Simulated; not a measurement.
# From PBE to G0W0: MoS2/MoS2/MoS2 (multilayer of trigonal-prismatic sheets), part 2 of 2

How far does one-shot GW move the PBE gap of MoS2/MoS2/MoS2 (multilayer of trigonal-prismatic sheets)?

PBE, then G0W0 on it, plane waves, PAW. Known limits of the many-body steps: finite bands, screening cutoff and k mesh; no spin-orbit coupling in G0W0; screening cutoff under 40 eV in some runs.

So far. Step 2 (The PBE band structure): Over mesh and path the gap is 1.005 eV, from k = Γ to k = (0.167, 0.167, 0.000). The least direct gap found is 1.720 eV, at k = (0.333, 0.333, 0.000). On the 9×9×1 mesh alone the same run gives 1.081 eV, so that mesh misses an edge of PBE: 1.081 − 1.005 = +0.076 eV. The program's warnings for this run: xc potential rough in thin density.

## (3) G0W0 on the 9×9×1 mesh

G0W0 replaces the xc potential by a self-energy built once from the orbitals of the start. Levels are corrected in the window of bands that the input names, at points of the mesh.

This step: G0W0 on PBE, plane waves, PAW.

File input.yaml:

```yaml
crystal:
  lattice:
    - [3.1509200992, 0.0, 0.0]
    - [-1.5754600496, 2.7287768512, 0.0]
    - [0.0, 0.0, 53.7]
  atoms:
    - { symbol: Mo, position: [0.3333333333, 0.6666666667, 0.3872916355] }
    - { symbol: S, position: [0.6666666667, 0.3333333333, 0.4164551226] }
    - { symbol: S, position: [0.6666666667, 0.3333333333, 0.3580969431] }
    - { symbol: Mo, position: [0.6666666667, 0.3333333333, 0.5] }
    - { symbol: S, position: [0.3333333333, 0.6666666667, 0.5291484204] }
    - { symbol: S, position: [0.3333333333, 0.6666666667, 0.4708515796] }
    - { symbol: Mo, position: [0.3333333333, 0.6666666667, 0.6127083645] }
    - { symbol: S, position: [0.6666666667, 0.3333333333, 0.6419030569] }
    - { symbol: S, position: [0.6666666667, 0.3333333333, 0.5835448774] }
  periodic: [true, true, false]
kpoints:
  mp_grid: { grid: [9, 9, 1] }
hamiltonian:
  xc: pbe
scf:
  occupations: { method: fixed }
  convergence: { dr2_threshold: 1.0e-10 }
gw:
  n_empty_bands: 614
  ecut_chi: 70.0
  qp_bands: [v3, c3]
  qp_kpoints: band_edges
  screening: { model: contour_deformation }
```

The run is started by

```
$ dft run input.yaml --threads 3 --pin off --max-ram 92160MiB --backend cuda --events-out ev --progress --plain --runs-dir out --devices 1 --max-vram 13GiB  # rebuilt from the run's record
```

Numbers of over 12 decimals in the logs are rounded to 6 here.

Output:

```text
GPUs: using 1 of 1 available (devices: 1).
[...]
GPU FFT provider: cuFFT
GPU libraries: cuBLAS 13.8.2, cuFFT 12.4.0, cuSOLVER 12.3.4
Crystal: 9 atoms, lattice volume = 461.721 Å³
Basis set: ecut = 420 eV, 8939 PW (Γ)
Bands: 48, of which v1, the nominal top of the filled ones, is band 39 counted from 1 (38 counted from 0)
Symmetry: 12 space group operations
[...]
k-points: 12 of 81 (time reversal used)
[...]
GPU buffer pool allocated for 207360 grid points (all kernels)
[...]
SCF iter   1: F=—  HF=-20288.267852 eV  |F-HF|=—  |Δ(HF+E_count)|=         —  Δρ=3.43e-3  dr2=1.12e-1  ethr=1.77e-3  ⟨swp⟩=7.3  Hψ=3154  notcnv=0  defer=77
[...]
SCF iter  12: F=-20288.283803 eV  HF=-20288.283803 eV  |F-HF|=2.95e-10  |Δ(HF+E_count)|=  1.71e-10  Δρ=4.98e-8  dr2=1.76e-11  ethr=1.00e-12  ⟨swp⟩=16.5  Hψ=2954  notcnv=0
SCF 1 converged in 12 iterations: F = -20288.283803 eV  dr2 = 1.76e-11
[...]
NSCF: frozen V_eff on 12 k-points
the band table was solved once the SCF had ended and its energy, with any forces and stress, was formed, with the checks that follow a solve (2919 applications of the Hamiltonian). They found nothing against the state; the energy, forces and stress were not computed again (output.eigenvalues in the input reference)
[...]
G₀W₀ screening: q 1/12
[... further progress lines ...]
[...]
SCF converged after 12 iterations
Free energy (F): -20288.283803 eV
[...]
Internal energy: -20288.283803 eV  (E = F + TS)
E sigma→0 (E₀):  -20288.283803 eV
Fermi energy:    -5.300592 eV
[...]
--- Band table (eV; the first three rows and the last of 12) ---
  k-point 0: bands = [... 35 lower, -6.9550, -6.2679, -5.6310, -5.3006, -3.1158, -3.1158, -3.0955, -3.0955, ... 5 higher]
  k-point 1: bands = [... 35 lower, -6.6518, -6.2854, -5.8201, -5.6416, -3.3190, -3.2971, -3.2832, -3.2781, ... 5 higher]
  k-point 2: bands = [... 35 lower, -6.8763, -6.5849, -6.4898, -6.4850, -3.9276, -3.7031, -3.5430, -3.4413, ... 5 higher]
  k-point 11: bands = [... 35 lower, -8.0081, -6.0101, -5.9350, -5.8674, -4.1470, -4.1364, -4.1354, -3.3423, ... 5 higher]
--- G₀W₀: contour deformation, 7 samples at zero and on the imaginary axis and 2 off it, 81 q-points, 614 empty bands' worth ---
  eigenvalues of the whole cell's RPA ε∞ on this k-mesh (on a slab, of 1 + 4πα/V) = 1.2847, 5.8356, 5.8356; static W/v taken at q = 0 is 0.311401
  gw.qp_kpoints: band_edges: 11 of 12 stored k-points solved, in 1 pass; an edge of the gap read off the rows below is read off those points alone
    valence top: of the k-points left out ik 8 came nearest to being solved in a further pass, in band 39 (counted from 1, as in the quasiparticle table): it holds the edge there only if its correction is more favourable than any solved in that band by at least 0.915 eV; those differ by 0.228 eV
    conduction bottom: of the k-points left out ik 8 came nearest to being solved in a further pass, in band 40 (counted from 1, as in the quasiparticle table): it holds the edge there only if its correction is more favourable than any solved in that band by at least 0.584 eV; those differ by 0.237 eV
    ik  band        ε_KS         Σx   Σc(E_QP)       V_xc       Z   E_QP_lin       E_QP  E_QP is
     0    37     -6.2679   -18.6549     1.1778   -17.5198  0.7285    -6.2252    -6.2252  root
     0    38     -5.6310   -19.1705     1.0650   -18.1736  0.7362    -5.5629    -5.5628  root
     0    39     -5.3006   -19.5826     0.7672   -18.9627  0.7374    -5.1535    -5.1532  root
     0    40     -3.1158   -13.8096    -4.0105   -18.5105  0.7365    -2.4139    -2.4254  root
     0    41     -3.1158   -13.8096    -4.0105   -18.5105  0.7365    -2.4139    -2.4254  root
     0    42     -3.0955   -13.7650    -4.0014   -18.4675  0.7320    -2.3821    -2.3944  root
     1    37     -6.2854   -18.8920     1.2115   -17.7342  0.7284    -6.2318    -6.2317  root
     1    38     -5.8201   -19.2474     1.1943   -18.1128  0.7355    -5.7603    -5.7603  root
     1    39     -5.6416   -19.4747     0.9425   -18.6575  0.7364    -5.5165    -5.5162  root
     1    40     -3.3190   -13.7073    -3.8843   -18.2099  0.7278    -2.6902    -2.7008  root
     1    41     -3.2971   -13.7573    -3.9937   -18.4149  0.7337    -2.6217    -2.6332  root
     1    42     -3.2832   -13.7124    -4.0569   -18.4757  0.7356    -2.5643    -2.5769  root
     2    37     -6.5849   -19.2760     1.3409   -18.0114  0.7254    -6.5087    -6.5086  root
     2    38     -6.4898   -19.3001     1.3499   -18.0146  0.7275    -6.4256    -6.4255  root
     2    39     -6.4850   -19.3056     1.2813   -18.1140  0.7295    -6.3954    -6.3953  root
     2    40     -3.9276   -13.6143    -3.7797   -17.9972  0.7380    -3.3166    -3.3244  root
     2    41     -3.7031   -13.6917    -3.8665   -18.1931  0.7330    -3.0583    -3.0682  root
     2    42     -3.5430   -14.4036    -3.8245   -18.8897  0.7293    -2.8704    -2.8815  root
     3    37     -7.0304   -18.6551     1.5178   -17.1435  0.7238    -7.0242    -7.0242  root
     3    38     -6.8992   -18.8924     1.4890   -17.4187  0.7245    -6.8839    -6.8839  root
     3    39     -6.8260   -19.0323     1.4391   -17.6374  0.7276    -6.7819    -6.7819  root
     3    40     -3.7786   -14.3094    -4.0528   -19.0269  0.7318    -3.1033    -3.1140  root
     3    41     -3.7161   -15.3854    -4.0490   -20.1766  0.7273    -2.9601    -2.9739  root
     3    42     -3.6431   -15.4153    -4.0643   -20.2332  0.7233    -2.8746    -2.8896  root
     4    37     -6.7618   -17.9616     1.4845   -16.3925  0.7363    -6.8464    -6.8462  root
     4    38     -6.6579   -18.2025     1.4368   -16.6967  0.7342    -6.7270    -6.7269  root
     4    39     -6.5908   -18.3977     1.3987   -16.9644  0.7366    -6.6254    -6.6254  root
     4    40     -3.6211   -16.5183    -4.3718   -21.7180  0.7210    -2.7744    -2.7933  root
     4    41     -3.5896   -16.5113    -4.3729   -21.7200  0.7177    -2.7337    -2.7538  root
     4    42     -3.5654   -16.5055    -4.3920   -21.7259  0.7189    -2.7174    -2.7370  root
     5    37     -6.4408   -19.3131     1.3101   -18.0773  0.7261    -6.3666    -6.3665  root
     5    38     -6.2593   -19.3242     1.3775   -17.9981  0.7316    -6.2080    -6.2080  root
     5    39     -6.2390   -19.4069     1.2025   -18.3057  0.7320    -6.1378    -6.1376  root
     5    40     -3.9173   -13.5452    -3.6690   -17.8046  0.7390    -3.3196    -3.3270  root
     5    41     -3.7305   -13.6529    -3.7922   -18.0776  0.7356    -3.0888    -3.0982  root
     5    42     -3.5174   -13.7638    -3.9730   -18.4162  0.7346    -2.8266    -2.8382  root
     6    37     -6.7848   -19.6457     1.4677   -18.2739  0.7243    -6.6891    -6.6890  root
     6    38     -6.7451   -19.6725     1.4390   -18.3228  0.7222    -6.6560    -6.6558  root
     6    39     -6.7316   -19.7054     1.4118   -18.4014  0.7240    -6.6241    -6.6239  root
     6    40     -4.2193   -13.6802    -3.6498   -17.9280  0.7420    -3.6144    -3.6213  root
[...]
10    37     -6.2994   -19.0235     0.9116   -18.2294  0.7336    -6.1822    -6.1819  root
    10    38     -6.2233   -19.1932     0.8783   -18.4381  0.7311    -6.1003    -6.1001  root
    10    39     -6.1647   -19.3446     0.8583   -18.6345  0.7335    -6.0168    -6.0164  root
    10    40     -3.8830   -15.8324    -3.8285   -20.3823  0.7288    -3.1496    -3.1615  root
    10    41     -3.7909   -15.9944    -3.8762   -20.6132  0.7244    -3.0347    -3.0484  root
    10    42     -3.7184   -16.2075    -3.9398   -20.8968  0.7244    -2.9544    -2.9688  root
    11    37     -6.0101   -19.0585     0.5921   -18.6286  0.7356    -5.8482    -5.8479  root
    11    38     -5.9350   -19.2086     0.5584   -18.8173  0.7329    -5.7684    -5.7680  root
    11    39     -5.8674   -19.3775     0.5382   -19.0329  0.7349    -5.6743    -5.6738  root
    11    40     -4.1470   -16.2284    -3.6305   -20.5851  0.7343    -3.4103    -3.4208  root
    11    41     -4.1364   -16.2201    -3.6272   -20.5896  0.7296    -3.3823    -3.3941  root
    11    42     -4.1354   -16.2163    -3.6269   -20.5853  0.7296    -3.3815    -3.3933  root
```

The job ended after 5 min (1 × NVIDIA H100 80GB HBM3 (shared by 6 runs) with 3 threads of AMD EPYC 7R13 (Zen 3), shared host; peak memory 3.4 GiB).

This step gave:

```
bands summed                                    : 653
plane waves in the screening matrix             : 601
q-points in the mesh                            : 81
G0W0 gap over the corrected points              : 1.532 eV
k of the valence top                            : 0, 0, 0
k of the conduction bottom                      : 0.1111, 0.2222, 0
starting gap on the mesh                        : 1.081 eV
Z at the valence top                            : 0.7374
Z at the conduction bottom                      : 0.7420
least direct G0W0 gap over the corrected points : 2.253 eV
```

Over 11 of 12 irreducible mesh points the G0W0 gap is 1.532 eV, from k = Γ to k = (0.111, 0.222, 0.000). The PBE gap of this run on the mesh is 1.081 eV. The two states that bound the G0W0 gap lie that far apart at the start, so the correction of the gap is 1.532 − 1.081 = +0.451 eV.

Labels follow the order of the start: v1 is the top filled band, c1 the lowest empty one; levels that stay degenerate share a row, the window can cut a multiplet, doubted levels are not marked in this list, bands outside the window were not corrected, and the list may be a part of the corrected levels. The levels before and after the correction (eV, zero at the valence-band top of each column):

```tsv
	conduction bottom	valence top
Kohn-Sham	1.08	0.00
G0W0	1.53	0.00
```

```tsv
	level	occupation	energy (eV)
Kohn-Sham	Γ v3	2	-0.967
Kohn-Sham	Γ v2	2	-0.330
Kohn-Sham	Γ v1	2	0.000
Kohn-Sham	Γ c1-c2	0	2.185
Kohn-Sham	Γ c3	0	2.205
Kohn-Sham	(0.111 0.222 0) v3	2	-1.484
Kohn-Sham	(0.111 0.222 0) v2	2	-1.445
Kohn-Sham	(0.111 0.222 0) v1	2	-1.431
Kohn-Sham	(0.111 0.222 0) c1	0	1.081
Kohn-Sham	(0.111 0.222 0) c2	0	1.349
Kohn-Sham	(0.111 0.222 0) c3	0	1.631
G0W0	Γ v3	2	-1.072
G0W0	Γ v2	2	-0.410
G0W0	Γ v1	2	0.000
G0W0	Γ c1-c2	0	2.728
G0W0	Γ c3	0	2.759
G0W0	(0.111 0.222 0) v3	2	-1.536
G0W0	(0.111 0.222 0) v2	2	-1.503
G0W0	(0.111 0.222 0) v1	2	-1.471
G0W0	(0.111 0.222 0) c1	0	1.532
G0W0	(0.111 0.222 0) c2	0	1.843
G0W0	(0.111 0.222 0) c3	0	2.162
```

The parts of the quasiparticle energy for the two states that bound the G0W0 gap, in eV on the run's own scale (QP = start + Σx + Σc − Vxc, with Σc at the quasiparticle energy):

```tsv
edge	k	band	start	Σx	Σc	Vxc	Z	QP
valence top	Γ	39	−5.301	−19.583	0.767	−18.963	0.737	−5.153
conduction bottom	(0.111, 0.222, 0.000)	40	−4.219	−13.680	−3.650	−17.928	0.742	−3.621
```

## (4) Spin-orbit coupling

This run has two-component orbitals with spin-orbit coupling.

This step: DFT, PBE with spin-orbit coupling, plane waves, PAW.

input.yaml, the sections that differ from step 3:

```yaml
kpoints:
  mp_grid: { grid: [9, 9, 1] }
  band_path:
    path:
      - [0.0, 0.0, 0.0]
      - [0.5, 0.0, 0.0]
      - [0.3333333333, 0.3333333333, 0.0]
      - [0.1666666667, 0.1666666667, 0.0]
    npoints: 1
scf:
  occupations: { method: fermi_dirac, width: 0.02 }
  n_extra_bands: 14
magnetization:
  noncollinear: true
  spin_orbit: true
output:
  eigenvalues: true
  write_density: true
  write_potential: true
  elf: true
  volumetric_format: npy
# crystal, hamiltonian: as in step 3
# gw: removed
```

Output:

```text
[...]
GPUs: using 1 of 1 available (devices: 1).
[...]
non-collinear run that drives no moment, with spin-orbit: no starting moment large enough to seed its density (crystal.atoms[].spin), no starting occupations that ask for one, no magnetisation constraint and no magnetic field, so the semilocal B_xc is pinned to zero
[...]
GPU FFT provider: cuFFT
GPU libraries: cuBLAS 13.8.2, cuFFT 12.4.0, cuSOLVER 12.3.4
Crystal: 9 atoms, lattice volume = 461.721 Å³
Basis set: ecut = 420 eV, 8939 PW (Γ)
Bands: 92, of which v1, the nominal top of the filled ones, is band 78 counted from 1 (77 counted from 0)
Symmetry: 12 space group operations + 12 with time reversal
[...]
k-points: 12 of 81 (time reversal used)
Projection manifold: j_resolved (fully-relativistic pseudo-atomic orbitals)
[...]
GPU buffer pool allocated for 207360 grid points (all kernels)
[...]
SCF iter   1: F=—  HF=-20296.072838 eV  |F-HF|=—  |Δ(HF+E_count)|=         —  Δρ=5.18e-2  dr2=1.88e1  dr2_m=0.00e0 (ungated)  ethr=3.10e-3  |M|=0.00e0 ∫|m|=0.00e0 μB  |m|>n=0.0e0 m-floor=0.0e0 τ_xc=0.0e0  β_m=0.30  ⟨swp⟩=11.5  Hψ=8186  notcnv=0
[...]
spin=Noncollinear: Resta preconditioning applied to the charge; magnetization (m_x, m_y, m_z) channels mix plain (no charge-response kernel on spin).
SCF iter   2: F=—  HF=-20292.413344 eV  |F-HF|=—  |Δ(HF+E_count)|=    3.66e0  Δρ=1.92e-2  dr2=2.13e0  dr2_m=0.00e0 (ungated)  ethr=3.10e-3  |M|=0.00e0 ∫|m|=0.00e0 μB  |m|>n=0.0e0 m-floor=0.0e0 τ_xc=0.0e0  β_m=0.33  ⟨swp⟩=4.0  Hψ=2415  notcnv=0  defer=82
[...]
SCF iter  13: F=-20291.819252 eV  HF=-20291.819252 eV  |F-HF|=9.20e-9  |Δ(HF+E_count)|=   2.04e-8  Δρ=1.53e-6  dr2=2.14e-8  dr2_m=0.00e0 (ungated)  ethr=1.28e-10  |M|=0.00e0 ∫|m|=0.00e0 μB  |m|>n=0.0e0 m-floor=0.0e0 τ_xc=0.0e0  ⟨swp⟩=16.0  Hψ=5500  notcnv=0
SCF 1 converged in 13 iterations: F = -20291.819252 eV  dr2 = 2.14e-8
[...]
concurrent solve slots: 2 of 3 are kept, ahead of what memory takes: no pass of the eigensolver takes more rounds on 2
[...]
SCF converged after 13 iterations
Magnetization: |M| = 0.0000 μB,  M = (+0.0000, +0.0000, +0.0000) μB
Absolute magnetization: 0.0000 μB (∫|m|)
  site 0: m = (+0.0000, +0.0000, +0.0000) μB, |m| = 0.0000 μB  (R = 0.99 Å)
  site 1: m = (+0.0000, +0.0000, +0.0000) μB, |m| = 0.0000 μB  (R = 0.99 Å)
  site 2: m = (+0.0000, +0.0000, +0.0000) μB, |m| = 0.0000 μB  (R = 0.99 Å)
  site 3: m = (+0.0000, +0.0000, +0.0000) μB, |m| = 0.0000 μB  (R = 0.99 Å)
  site 4: m = (+0.0000, +0.0000, +0.0000) μB, |m| = 0.0000 μB  (R = 0.99 Å)
  site 5: m = (+0.0000, +0.0000, +0.0000) μB, |m| = 0.0000 μB  (R = 0.99 Å)
  site 6: m = (+0.0000, +0.0000, +0.0000) μB, |m| = 0.0000 μB  (R = 0.99 Å)
  site 7: m = (+0.0000, +0.0000, +0.0000) μB, |m| = 0.0000 μB  (R = 0.99 Å)
  site 8: m = (+0.0000, +0.0000, +0.0000) μB, |m| = 0.0000 μB  (R = 0.99 Å)
Free energy (F): -20291.819252 eV
[...]
Internal energy: -20291.819252 eV  (E = F + TS)
E sigma→0 (E₀):  -20291.819252 eV
Fermi energy:    -4.783961 eV
[...]
--- Band table (eV; the first three rows and the last of 12) ---
  k-point 0: bands = [... 74 lower, -5.6277, -5.6277, -5.2967, -5.2967, -3.1571, -3.1571, -3.1355, -3.1355, ... 10 higher]
  k-point 1: bands = [... 74 lower, -5.8177, -5.8177, -5.6386, -5.6386, -3.3359, -3.3359, -3.3063, -3.3063, ... 10 higher]
  k-point 2: bands = [... 74 lower, -6.4875, -6.4875, -6.4818, -6.4818, -3.9292, -3.9292, -3.7066, -3.7066, ... 10 higher]
  k-point 11: bands = [... 74 lower, -6.0064, -5.8609, -5.8434, -5.8275, -4.1501, -4.1483, -4.1394, -4.1385, ... 10 higher]
```

Wall time 8.6 s (1 × NVIDIA H100 80GB HBM3 (shared by 6 runs) with 3 threads); peak memory 1.4 GiB; 14 s of CPU time.

Numbers from this step:

* gap: 0.9974 eV
* valence top at: Γ
* conduction bottom at: k = (0.167, 0.167, 0.000)
* least direct gap: 1.677 eV
* cell height: 53.7 Å
* thickness between outer atoms: 15.24 Å
* ionisation potential (top face): 5.297 eV
* electron affinity (top face): 4.299 eV

Over mesh and listed points the gap is 0.997 eV, from k = Γ to k = (0.167, 0.167, 0.000). The least direct gap found is 1.677 eV, at k = (0.333, 0.333, 0.000). On the 9×9×1 mesh alone the same run gives 1.074 eV, so that mesh misses an edge of PBE+SOC: 1.074 − 0.997 = +0.077 eV. PBE+SOC against PBE: 0.997 − 1.005 = −0.008 eV, with the same mesh, set of files (read in its fully relativistic form for the spin-orbit run) and cutoff, and both edges at the same k points. The spin-orbit run sees mesh and listed points alone, so its gap is an upper bound: the coupling can move an edge off these points, the more so as this crystal has no centre of inversion, and the change over the zone, its sign included where it is small, is not known. The program's warnings for this run: xc potential rough in thin density.

## (5) Side by side

Each gap is the least one over the points named; times are wall times on shared hosts, not benchmarks. A G0W0 time includes the run's own self-consistent start. Runs with listed points see these and the mesh alone, so an edge that moves elsewhere is missed. Rows marked * are further runs, not shown as steps, whose inputs differ from the G0W0 step on the same start in the columns given; solver thresholds can differ too.

```tsv
level	mesh	files, cutoff	bands summed, screening	points	gap (eV)	valence top	conduction bottom	least direct gap (eV)	time
PBE	9×9×1	soft_2 PAW, 420 eV	-	mesh and path	1.005	Γ	(0.167, 0.167, 0.000)	1.720	11 s
PBE+SOC	9×9×1	soft_2 PAW, 420 eV	-	mesh and listed points	0.997	Γ	(0.167, 0.167, 0.000)	1.677	8.6 s
G0W0@PBE*	9×9×1	soft_2 PAW, 420 eV	284, 38 eV	11 of 12 irreducible mesh points	1.481	Γ	(0.111, 0.222, 0.000)	2.273	2.3 min
G0W0@PBE	9×9×1	soft_2 PAW, 420 eV	653, 70 eV	11 of 12 irreducible mesh points	1.532	Γ	(0.111, 0.222, 0.000)	2.253	5 min
```

## (6) Summary of results

| Item | Value |
| --- | --- |
| PBE gap over mesh and path | 1.005 eV, from k = Γ to k = (0.167, 0.167, 0.000) |
| G0W0@PBE gap over 11 of 12 irreducible mesh points | 1.532 eV, from k = Γ to k = (0.111, 0.222, 0.000) |
| PBE+SOC gap over mesh and listed points | 0.997 eV |
| GW settings | 9×9×1 mesh, 614 empty bands, screening to 70 eV |
| known limits | finite bands, screening cutoff and k mesh; no spin-orbit coupling in G0W0; screening cutoff under 40 eV in some runs |

**Reading.** Over 11 of 12 irreducible mesh points the G0W0 gap is 1.532 eV, from k = Γ to k = (0.111, 0.222, 0.000). The PBE gap of this run on the mesh is 1.081 eV. The two states that bound the G0W0 gap lie that far apart at the start, so the correction of the gap is 1.532 − 1.081 = +0.451 eV. The valence state moves by −5.153 − (−5.301) = +0.148 eV and the conduction state by −3.621 − (−4.219) = +0.598 eV, on the run's own scale; with 284 bands the edge states move by +0.512 and +0.912 eV, so the split between the edges depends on the bands and cutoff. Over mesh and path, PBE puts the conduction bottom at k = (0.167, 0.167, 0.000), where no G0W0 correction was computed. The G0W0 gap over the whole zone is therefore not known from this run; at its settings it can only be equal to or under the 1.532 eV found, and no correction is carried over from another point. For the start itself the gap is 1.005 eV over mesh and path and 1.081 eV on the mesh of the G0W0 run. From 284 bands and 38 eV to 653 bands and 70 eV the gap moves by 1.532 − 1.481 = +0.051 eV; bands and screening cutoff rise together, so their parts are not told apart. Two runs can't test a law of convergence, so the limit is not known. PBE+SOC against PBE: 0.997 − 1.005 = −0.008 eV, with the same mesh, set of files (read in its fully relativistic form for the spin-orbit run) and cutoff, and both edges at the same k points. The spin-orbit run sees mesh and listed points alone, so its gap is an upper bound: the coupling can move an edge off these points, the more so as this crystal has no centre of inversion, and the change over the zone, its sign included where it is small, is not known. What spin-orbit coupling does to the G0W0 levels was not computed, so no sum with the G0W0 gap is formed. The G0W0 runs are scalar-relativistic. No pair of G0W0 runs that differ in the mesh alone is shown (9×9×1 is a supercell whose nearest images lie 28 Å apart), so the error from the mesh is not known here. G0W0 is shown with one set of atomic data (soft_2 PAW), so the error from the files is not known here. A screening cutoff under 40 eV is crude: G0W0@PBE with 284 bands at 38 eV.

[Paths, hosts, dates, memory and timing lines, banners, echoed tables and standing remarks are left out of the program output.]

[Logs are printed without paths, hosts, clocks, repeated set-up lines and the standing remarks that a program may print on its own settings, such as how far it seeks lower states.]

[Runs of the session that timed out or met a known fault of the program may be left out.]

[Cells called generated may have been cut or substituted from an entry of the Crystallography Open Database or the Materials Project.]

[Hosts, paths, dates, database ids (printed as entryN), source tags and the programs' standing remarks are cut or masked in the printed files.]
